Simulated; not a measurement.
**Conductance against length: (C≡C)1 chain with methyl sulfide ends, between Au (111) faces with adatoms, and longer members**

How fast does the conductance fall as the molecule grows?

Method: DFT PBE, plane waves, PAW; relaxation of a junction, electrodes held but for their tips, in the first sound run; inputs show where later runs differ.

### Step 1. Set-up

The cell holds 86 atoms: 74 Au, 2 S, 4 C and 6 H. Its edges and angles: a = 8.825 Å, b = 8.825 Å, c = 27.486 Å, α = 90.0°, β = 90.0°, γ = 60.0°. Electrodes: Au (111) 3x3 face with an adatom; the apex atoms were set 6.206 Å apart; the free molecule is CSC#CSC. Regions: lower lead, 37 atoms (37 Au); bridge, 12 atoms (2 S, 4 C and 6 H); upper lead, 37 atoms (37 Au). The structure is stacked along c, and the current runs across the ab planes.

### Step 2. Relaxation of the scattering region, 86 atoms, molecule oligoyne 1, methyl sulfide ends, units 1

The bridge and the electrodes' tips relax, while 72 atoms stay at the lead's spacing, so that the ends still repeat as a lead.

The input, input.yaml:

```yaml
crystal:
  lattice:
    - [8.8246926292, 0.0, 0.0]
    - [4.4123463146, 7.6424079975, 0.0]
    - [0.0, 0.0, 27.4860431442]
  atoms:
    - { symbol: Au, position: [0.722222222, 0.722222222, 0.0] }
    - { symbol: Au, position: [0.722222222, 0.055555556, 0.0] }
    - { symbol: Au, position: [0.722222222, 0.388888889, 0.0] }
    - { symbol: Au, position: [0.055555556, 0.722222222, 0.0] }
    - { symbol: Au, position: [0.055555556, 0.055555556, 0.0] }
    - { symbol: Au, position: [0.055555556, 0.388888889, 0.0] }
    - { symbol: Au, position: [0.388888889, 0.722222222, 0.0] }
    - { symbol: Au, position: [0.388888889, 0.055555556, 0.0] }
    - { symbol: Au, position: [0.388888889, 0.388888889, 0.0] }
    - { symbol: Au, position: [0.833333333, 0.833333333, 0.087381698] }
    - { symbol: Au, position: [0.833333333, 0.166666667, 0.087381698] }
    - { symbol: Au, position: [0.833333333, 0.5, 0.087381698] }
    - { symbol: Au, position: [0.166666667, 0.833333333, 0.087381698] }
    - { symbol: Au, position: [0.166666667, 0.166666667, 0.087381698] }
    - { symbol: Au, position: [0.166666667, 0.5, 0.087381698] }
    - { symbol: Au, position: [0.5, 0.833333333, 0.087381698] }
    - { symbol: Au, position: [0.5, 0.166666667, 0.087381698] }
    - { symbol: Au, position: [0.5, 0.5, 0.087381698] }
    - { symbol: Au, position: [0.944444444, 0.944444444, 0.174763396] }
    - { symbol: Au, position: [0.944444444, 0.277777778, 0.174763396] }
    - { symbol: Au, position: [0.944444444, 0.611111111, 0.174763396] }
    - { symbol: Au, position: [0.277777778, 0.944444444, 0.174763396] }
    - { symbol: Au, position: [0.277777778, 0.277777778, 0.174763396] }
    - { symbol: Au, position: [0.277777778, 0.611111111, 0.174763396] }
    - { symbol: Au, position: [0.611111111, 0.944444444, 0.174763396] }
    - { symbol: Au, position: [0.611111111, 0.277777778, 0.174763396] }
    - { symbol: Au, position: [0.611111111, 0.611111111, 0.174763396] }
    - { symbol: Au, position: [0.055555556, 0.055555556, 0.262145094] }
    - { symbol: Au, position: [0.055555556, 0.388888889, 0.262145094] }
    - { symbol: Au, position: [0.055555556, 0.722222222, 0.262145094] }
    - { symbol: Au, position: [0.388888889, 0.055555556, 0.262145094] }
    - { symbol: Au, position: [0.388888889, 0.388888889, 0.262145094] }
    - { symbol: Au, position: [0.388888889, 0.722222222, 0.262145094] }
    - { symbol: Au, position: [0.722222222, 0.055555556, 0.262145094] }
    - { symbol: Au, position: [0.722222222, 0.388888889, 0.262145094] }
    - { symbol: Au, position: [0.722222222, 0.722222222, 0.262145094] }
    - { symbol: Au, position: [0.5, 0.5, 0.343410073] }
    - { symbol: S, position: [0.290566238, 0.782053762, 0.375894241] }
    - { symbol: C, position: [0.087115326, 0.782053863, 0.3834851] }
    - { symbol: C, position: [0.34095871, 0.782053772, 0.435256587] }
    - { symbol: C, position: [0.376987372, 0.782053764, 0.477361713] }
    - { symbol: S, position: [0.427379945, 0.782053761, 0.536724049] }
    - { symbol: C, position: [0.630830735, 0.782053869, 0.52913316] }
    - { symbol: H, position: [0.033003521, 0.782054008, 0.347703216] }
    - { symbol: H, position: [0.108751081, 0.665323634, 0.403258255] }
    - { symbol: H, position: [0.992021058, 0.898784079, 0.403258286] }
    - { symbol: H, position: [0.725925118, 0.665323584, 0.509360035] }
    - { symbol: H, position: [0.684942324, 0.782054081, 0.564915037] }
    - { symbol: H, position: [0.609194839, 0.898783998, 0.509359945] }
    - { symbol: Au, position: [0.5, 0.5, 0.569208229] }
    - { symbol: Au, position: [0.277777778, 0.277777778, 0.650473208] }
    - { symbol: Au, position: [0.277777778, 0.611111111, 0.650473208] }
    - { symbol: Au, position: [0.277777778, 0.944444444, 0.650473208] }
    - { symbol: Au, position: [0.611111111, 0.277777778, 0.650473208] }
    - { symbol: Au, position: [0.611111111, 0.611111111, 0.650473208] }
    - { symbol: Au, position: [0.611111111, 0.944444444, 0.650473208] }
    - { symbol: Au, position: [0.944444444, 0.277777778, 0.650473208] }
    - { symbol: Au, position: [0.944444444, 0.611111111, 0.650473208] }
    - { symbol: Au, position: [0.944444444, 0.944444444, 0.650473208] }
    - { symbol: Au, position: [0.388888889, 0.388888889, 0.737854906] }
    - { symbol: Au, position: [0.388888889, 0.722222222, 0.737854906] }
    - { symbol: Au, position: [0.388888889, 0.055555556, 0.737854906] }
    - { symbol: Au, position: [0.722222222, 0.388888889, 0.737854906] }
    - { symbol: Au, position: [0.722222222, 0.722222222, 0.737854906] }
    - { symbol: Au, position: [0.722222222, 0.055555556, 0.737854906] }
    - { symbol: Au, position: [0.055555556, 0.388888889, 0.737854906] }
    - { symbol: Au, position: [0.055555556, 0.722222222, 0.737854906] }
    - { symbol: Au, position: [0.055555556, 0.055555556, 0.737854906] }
    - { symbol: Au, position: [0.5, 0.5, 0.825236604] }
    - { symbol: Au, position: [0.5, 0.833333333, 0.825236604] }
    - { symbol: Au, position: [0.5, 0.166666667, 0.825236604] }
    - { symbol: Au, position: [0.833333333, 0.5, 0.825236604] }
    - { symbol: Au, position: [0.833333333, 0.833333333, 0.825236604] }
    - { symbol: Au, position: [0.833333333, 0.166666667, 0.825236604] }
    - { symbol: Au, position: [0.166666667, 0.5, 0.825236604] }
    - { symbol: Au, position: [0.166666667, 0.833333333, 0.825236604] }
    - { symbol: Au, position: [0.166666667, 0.166666667, 0.825236604] }
    - { symbol: Au, position: [0.611111111, 0.611111111, 0.912618302] }
    - { symbol: Au, position: [0.611111111, 0.944444444, 0.912618302] }
    - { symbol: Au, position: [0.611111111, 0.277777778, 0.912618302] }
    - { symbol: Au, position: [0.944444444, 0.611111111, 0.912618302] }
    - { symbol: Au, position: [0.944444444, 0.944444444, 0.912618302] }
    - { symbol: Au, position: [0.944444444, 0.277777778, 0.912618302] }
    - { symbol: Au, position: [0.277777778, 0.611111111, 0.912618302] }
    - { symbol: Au, position: [0.277777778, 0.944444444, 0.912618302] }
    - { symbol: Au, position: [0.277777778, 0.277777778, 0.912618302] }
kpoints:
  mp_grid: { grid: [2, 2, 1] }
scf:
  occupations: { method: fermi_dirac, width: 0.1 }
hamiltonian:
  xc: pbe
relax:
  constraints:
    - { sites: [0, 1, 2, 3, 4, 5, 6, 7, 8, 9, 10, 11, 12, 13, 14, 15, 16, 17, 18, 19, 20, 21, 22, 23, 24, 25, 26, 27, 28, 29, 30, 31, 32, 33, 34, 35, 50, 51, 52, 53, 54, 55, 56, 57, 58, 59, 60, 61, 62, 63, 64, 65, 66, 67, 68, 69, 70, 71, 72, 73, 74, 75, 76, 77, 78, 79, 80, 81, 82, 83, 84, 85] }
  f_tol: 0.05
  max_steps: 35
```

Launch:

```
$ dft run input.yaml --threads 16 --pin off --max-ram 61440MiB --backend cuda --events-out ev --progress --plain --runs-dir out --max-vram 78GiB
```

Numbers of over 12 decimals in the logs are rounded to 6 here.

Output:

```text
Engine: dft, aarch64-unknown-linux-gnu
Pseudopotentials: kind: paw
Pseudopotential: Au, paw, valence charge 19, recommended cutoff 420 eV (normal), Au.paw
Pseudopotential: S, paw, valence charge 6, recommended cutoff 420 eV (normal), S.paw
Pseudopotential: C, paw, valence charge 4, recommended cutoff 420 eV (normal), C.paw
Pseudopotential: H, paw, valence charge 1, recommended cutoff 420 eV (normal), H.paw
Functional definition: PBE
  parameter kappa = 0.804
  parameter beta = 0.066725
  exchange = pbe_x(kappa = kappa, mu = beta*pi^2/3)
  correlation = pbe_c(beta = beta)
[...]
Crystal: 86 atoms, lattice volume = 1853.711 Å³
Basis set: ecut = 420 eV, 36169 PW (Γ), exchange–correlation on 120×120×384 points (8 copies of the dense FFT grid, shifted against one another)
Bands: 864, of which v1, the nominal top of the filled ones, is band 720 counted from 1 (719 counted from 0)
Symmetry: 1 space group operations
Space group: P1 (ITA 1), of the structure as read, at distance tolerance 1.2e-4 Å
k-points: 4
Non-local potential: Au, projectors of the file, l = 0: 3, l = 1: 2, l = 2: 2, l = 3: 1
Non-local potential: S, projectors of the file, l = 0: 2, l = 1: 2, l = 2: 2
Non-local potential: C, projectors of the file, l = 0: 2, l = 1: 2, l = 2: 1
Non-local potential: H, projectors of the file, l = 0: 2, l = 1: 1
PAW form: soft (Blöchl's): semilocal exchange-correlation on the pseudo side does not see the compensation charge
PAW one-centre angular grid: Au, 590 points (default); XC on 64 Gauss nodes
PAW one-centre angular grid: S, 110 points (default); XC on 64 Gauss nodes
PAW one-centre angular grid: C, 110 points (default); XC on 64 Gauss nodes
PAW one-centre angular grid: H, 110 points (default); XC on 64 Gauss nodes
Initial density: superposition of atomic densities (neutral atoms: chi_scale 0, normalization atom), corrected by the library's trained network
Initial wavefunctions: pseudopotential atomic-orbital guess
[...]
Functional: x = pbe(κ = 0.804, μ = 0.219515), c = pbe(β = 0.066725)
SCF iter   1: F=—  HF=-975942.687175 eV  |F-HF|=—  |Δ(HF+E_count)|=         —  Δρ=3.75e-3  dr2=7.57e0  ethr=1.77e-3  ⟨swp⟩=5.8  Hψ=13129  notcnv=0  defer=28
preconditioner: auto → LDOS  [metal: Δε(μ)=0.110 eV  Ē_g=9.124 eV  σ=0.100 eV  W_gap=0.26  n_scr=562 (ndim 8)  ℏωp=25.1 eV  f_vac=0.211  D(μ)=40.68/eV (n_scr^D=238)  β→1.0]
SCF iter   2: F=—  HF=-975942.570623 eV  |F-HF|=—  |Δ(HF+E_count)|=   1.17e-1  Δρ=2.19e-3  dr2=1.50e-1  ethr=5.26e-4  ⟨swp⟩=2.0  Hψ=4044  notcnv=0  defer=353
[...]
SCF iter   7: F=-975942.565557 eV  HF=-975942.565566 eV  |F-HF|=9.13e-6  |Δ(HF+E_count)|=   1.24e-5  Δρ=1.38e-5  dr2=1.03e-5  ethr=4.34e-9  ⟨swp⟩=2.0  Hψ=11075  notcnv=0
SCF 1 converged in 7 iterations: F = -975942.565557 eV  dr2 = 1.03e-5
  greatest PAW one-centre occupation: 1.000 electrons in one spin orbital (limit 2), on the Au atom at site 53 (counted from 0), in its partial waves of l = 0
relax step   1: F+E_penalty+E_count = -975942.56555733 eV  Δ(F+E_penalty+E_count) = +0.000e0 eV  max|allowed force component| = 2.319e0 eV/Å  Δτ_max = 0.0000 Å  (7 SCF iters, dr2 threshold 6.25e-5 eV, accepted)
[...]
preconditioner: auto → LDOS  [metal: Δε(μ)=0.104 eV  Ē_g=9.168 eV  σ=0.100 eV  W_gap=0.25  n_scr=562 (ndim 8)  ℏωp=25.1 eV  f_vac=0.212  D(μ)=37.84/eV (n_scr^D=226)  β→1.0]
[...]
SCF 2 converged in 6 iterations: F = -975942.728880 eV  dr2 = 6.30e-6
relax step   2: F+E_penalty+E_count = -975942.72887983 eV  Δ(F+E_penalty+E_count) = -1.633e-1 eV  max|allowed force component| = 6.918e-1 eV/Å  Δτ_max = 0.1911 Å  (6 SCF iters, dr2 threshold 1.00e-4 eV, accepted)
[...]
SCF 3 converged in 6 iterations: F = -975942.838737 eV  dr2 = 1.77e-5
relax step   3: F+E_penalty+E_count = -975942.83873718 eV  Δ(F+E_penalty+E_count) = -1.099e-1 eV  max|allowed force component| = 2.973e-1 eV/Å  Δτ_max = 0.1938 Å  (6 SCF iters, dr2 threshold 2.99e-5 eV, accepted)
[...]
relax step   4: F+E_penalty+E_count = -975942.88957290 eV  Δ(F+E_penalty+E_count) = -5.084e-2 eV  max|allowed force component| = 2.370e-1 eV/Å  Δτ_max = 0.2000 Å  (7 SCF iters, dr2 threshold 7.87e-6 eV, accepted)
[...]
relax step   7: F+E_penalty+E_count = -975942.96835693 eV  Δ(F+E_penalty+E_count) = -2.268e-2 eV  max|allowed force component| = 1.527e-1 eV/Å  Δτ_max = 0.1932 Å  (6 SCF iters, dr2 threshold 6.73e-5 eV, accepted)
[...]
relax step  12: F+E_penalty+E_count = -975943.07172595 eV  Δ(F+E_penalty+E_count) = -2.036e-2 eV  max|allowed force component| = 8.232e-2 eV/Å  Δτ_max = 0.1950 Å  (7 SCF iters, dr2 threshold 3.13e-6 eV, accepted)
[...]
relax step  17: F+E_penalty+E_count = -975943.16216108 eV  Δ(F+E_penalty+E_count) = -1.584e-2 eV  max|allowed force component| = 5.650e-2 eV/Å  Δτ_max = 0.1970 Å  (6 SCF iters, dr2 threshold 5.42e-6 eV, accepted)
[...]
relax step  22: F+E_penalty+E_count = -975943.21702071 eV  Δ(F+E_penalty+E_count) = -7.601e-3 eV  max|allowed force component| = 5.462e-2 eV/Å  Δτ_max = 0.1934 Å  (7 SCF iters, dr2 threshold 5.13e-6 eV, accepted)
[...]
relax step  27: F+E_penalty+E_count = -975943.23132932 eV  Δ(F+E_penalty+E_count) = -1.046e-3 eV  max|allowed force component| = 7.031e-2 eV/Å  Δτ_max = 0.0901 Å  (6 SCF iters, dr2 threshold 4.46e-6 eV, accepted)
[...]
SCF 30 converged in 8 iterations: F = -975943.233319 eV  dr2 = 3.90e-8
[...]
relax step  32: F+E_penalty+E_count = -975943.23372669 eV  Δ(F+E_penalty+E_count) = -1.846e-7 eV  max|allowed force component| = 4.918e-2 eV/Å  Δτ_max = 0.0000 Å  (4 SCF iters, accepted)
[...]
SCF converged after 8 iterations
[...]
- { symbol: Au, position: [0.611111111, 0.277778, 0.174763] }
    - { symbol: Au, position: [0.611111111, 0.611111, 0.174763] }
    - { symbol: Au, position: [0.055556, 0.055555556, 0.262145094] }
    - { symbol: Au, position: [0.055556, 0.388889, 0.262145094] }
    - { symbol: Au, position: [0.055556, 0.722222, 0.262145094] }
    - { symbol: Au, position: [0.388888889, 0.055555556, 0.262145094] }
    - { symbol: Au, position: [0.388888889, 0.388889, 0.262145094] }
    - { symbol: Au, position: [0.388889, 0.722222, 0.262145094] }
    - { symbol: Au, position: [0.722222, 0.055555556, 0.262145094] }
    - { symbol: Au, position: [0.722222, 0.388889, 0.262145094] }
    - { symbol: Au, position: [0.722222, 0.722222, 0.262145094] }
    - { symbol: Au, position: [0.508078, 0.485299, 0.339591] }
    - { symbol: S, position: [0.271609, 0.528208, 0.395665] }
    - { symbol: C, position: [0.318547, 0.308732, 0.413309] }
    - { symbol: C, position: [0.349596, 0.591297, 0.441528] }
    - { symbol: C, position: [0.412125, 0.649533, 0.470991] }
    - { symbol: S, position: [0.483716, 0.721654, 0.516302] }
    - { symbol: C, position: [0.706295, 0.662032, 0.497676] }
    - { symbol: H, position: [0.285784, 0.257203, 0.381093] }
    - { symbol: H, position: [0.457131, 0.227237, 0.422356] }
    - { symbol: H, position: [1.234521, 0.320239, 0.444053] }
    - { symbol: H, position: [0.780857, 0.522712, 0.488726] }
    - { symbol: H, position: [0.762907, 0.690771, 0.529488] }
    - { symbol: H, position: [0.698312, 0.743577, 0.466654] }
    - { symbol: Au, position: [0.515536, 0.491410, 0.572957] }
    - { symbol: Au, position: [0.277777778, 0.277778, 0.650473] }
    - { symbol: Au, position: [0.277777778, 0.611111, 0.650473] }
    - { symbol: Au, position: [0.277778, 0.944444, 0.650473] }
    - { symbol: Au, position: [0.611111111, 0.277778, 0.650473] }
    - { symbol: Au, position: [0.611111111, 0.611111, 0.650473] }
    - { symbol: Au, position: [0.611111111, 0.944444, 0.650473] }
    - { symbol: Au, position: [0.944444, 0.277778, 0.650473] }
    - { symbol: Au, position: [0.944444, 0.611111, 0.650473] }
    - { symbol: Au, position: [0.944444, 0.944444, 0.650473] }
    - { symbol: Au, position: [0.388888889, 0.388889, 0.737854906] }
    - { symbol: Au, position: [0.388889, 0.722222, 0.737854906] }
    - { symbol: Au, position: [0.388888889, 0.055555556, 0.737854906] }
    - { symbol: Au, position: [0.722222, 0.388889, 0.737854906] }
    - { symbol: Au, position: [0.722222, 0.722222, 0.737854906] }
    - { symbol: Au, position: [0.722222, 0.055555556, 0.737854906] }
    - { symbol: Au, position: [0.055556, 0.388889, 0.737854906] }
    - { symbol: Au, position: [0.055556, 0.722222, 0.737854906] }
    - { symbol: Au, position: [0.055556, 0.055555556, 0.737854906] }
    - { symbol: Au, position: [0.5, 0.5, 0.825237] }
    - { symbol: Au, position: [0.500000, 0.833333, 0.825237] }
    - { symbol: Au, position: [0.5, 0.166667, 0.825237] }
    - { symbol: Au, position: [0.833333, 0.5, 0.825237] }
    - { symbol: Au, position: [0.833333, 0.833333, 0.825237] }
    - { symbol: Au, position: [0.833333, 0.166667, 0.825237] }
    - { symbol: Au, position: [0.166666667, 0.5, 0.825237] }
    - { symbol: Au, position: [0.166666667, 0.833333, 0.825237] }
    - { symbol: Au, position: [0.166666667, 0.166667, 0.825237] }
    - { symbol: Au, position: [0.611111111, 0.611111, 0.912618] }
    - { symbol: Au, position: [0.611111111, 0.944444, 0.912618] }
    - { symbol: Au, position: [0.611111111, 0.277778, 0.912618] }
    - { symbol: Au, position: [0.944444, 0.611111, 0.912618] }
    - { symbol: Au, position: [0.944444, 0.944444, 0.912618] }
    - { symbol: Au, position: [0.944444, 0.277778, 0.912618] }
    - { symbol: Au, position: [0.277777778, 0.611111, 0.912618] }
    - { symbol: Au, position: [0.277778, 0.944444, 0.912618] }
    - { symbol: Au, position: [0.277777778, 0.277778, 0.912618] }
```

Elapsed: 57 s, on 1 × NVIDIA GB200 with 16 threads of Arm Neoverse V2, shared host; peak memory 1.8 GiB; 2.8 min of CPU time.

The steps of the relaxation (22 of 34):

| step | energy less that of the first step (eV) | largest force component (eV/Å) |
| --- | --- | --- |
| 1 | 0.0000 | 2.3186 |
| 3 | -0.2732 | 0.2973 |
| 4 | -0.3240 | 0.2370 |
| 6 | -0.3801 | 0.2700 |
| 7 | -0.4028 | 0.1527 |
| 9 | -0.4434 | 0.1264 |
| 10 | -0.4645 | 0.1294 |
| 12 | -0.5062 | 0.0823 |
| 14 | -0.5454 | 0.0782 |
| 15 | -0.5638 | 0.0753 |
| 17 | -0.5966 | 0.0565 |
| 18 | -0.6108 | 0.0607 |
| 20 | -0.6345 | 0.0707 |
| 21 | -0.6439 | 0.0716 |
| 23 | -0.6572 | 0.0617 |
| 25 | -0.6636 | 0.1042 |
| 26 | -0.6647 | 0.0834 |
| 28 | -0.6670 | 0.0481 |
| 29 | -0.6670 | 0.0480 |
| 31 | -0.6682 | 0.0494 |
| 32 | -0.6682 | 0.0492 |
| 34 | -0.6694 | 0.0292 |

The atoms that moved most (Å):

| atom | dx | dy | dz | length |
| --- | --- | --- | --- | --- |
| H46 | -0.413 | -4.421 | 1.121 | 4.580 |
| H44 | -0.085 | -4.011 | 0.918 | 4.116 |
| C39 | -0.046 | -3.617 | 0.820 | 3.709 |
| H45 | 1.141 | -3.348 | 0.525 | 3.576 |
| S38 | -1.287 | -1.940 | 0.543 | 2.391 |
| H49 | 0.102 | -1.186 | -1.174 | 1.672 |
| C40 | -0.765 | -1.458 | 0.172 | 1.656 |
| C43 | 0.136 | -0.917 | -0.865 | 1.268 |

This step gave:

```
energy at zero smearing : -975942.6327 eV
```

The largest force component on a free atom ends at 0.029 eV/Å, under the limit of 0.05. The apex atoms end 6.42 Å apart, and their nearest bridge atoms lie at 2.47 Å (Au–S) and 2.46 Å (Au–S).

[end of part 1 of 5]

[Logs are printed without paths, hosts, clocks, repeated set-up lines and the standing remarks that a program may print on its own settings, such as how far it seeks lower states.]

[Hosts, paths, dates, database ids (printed as entryN), source tags and the programs' standing remarks are cut or masked in the printed files.]
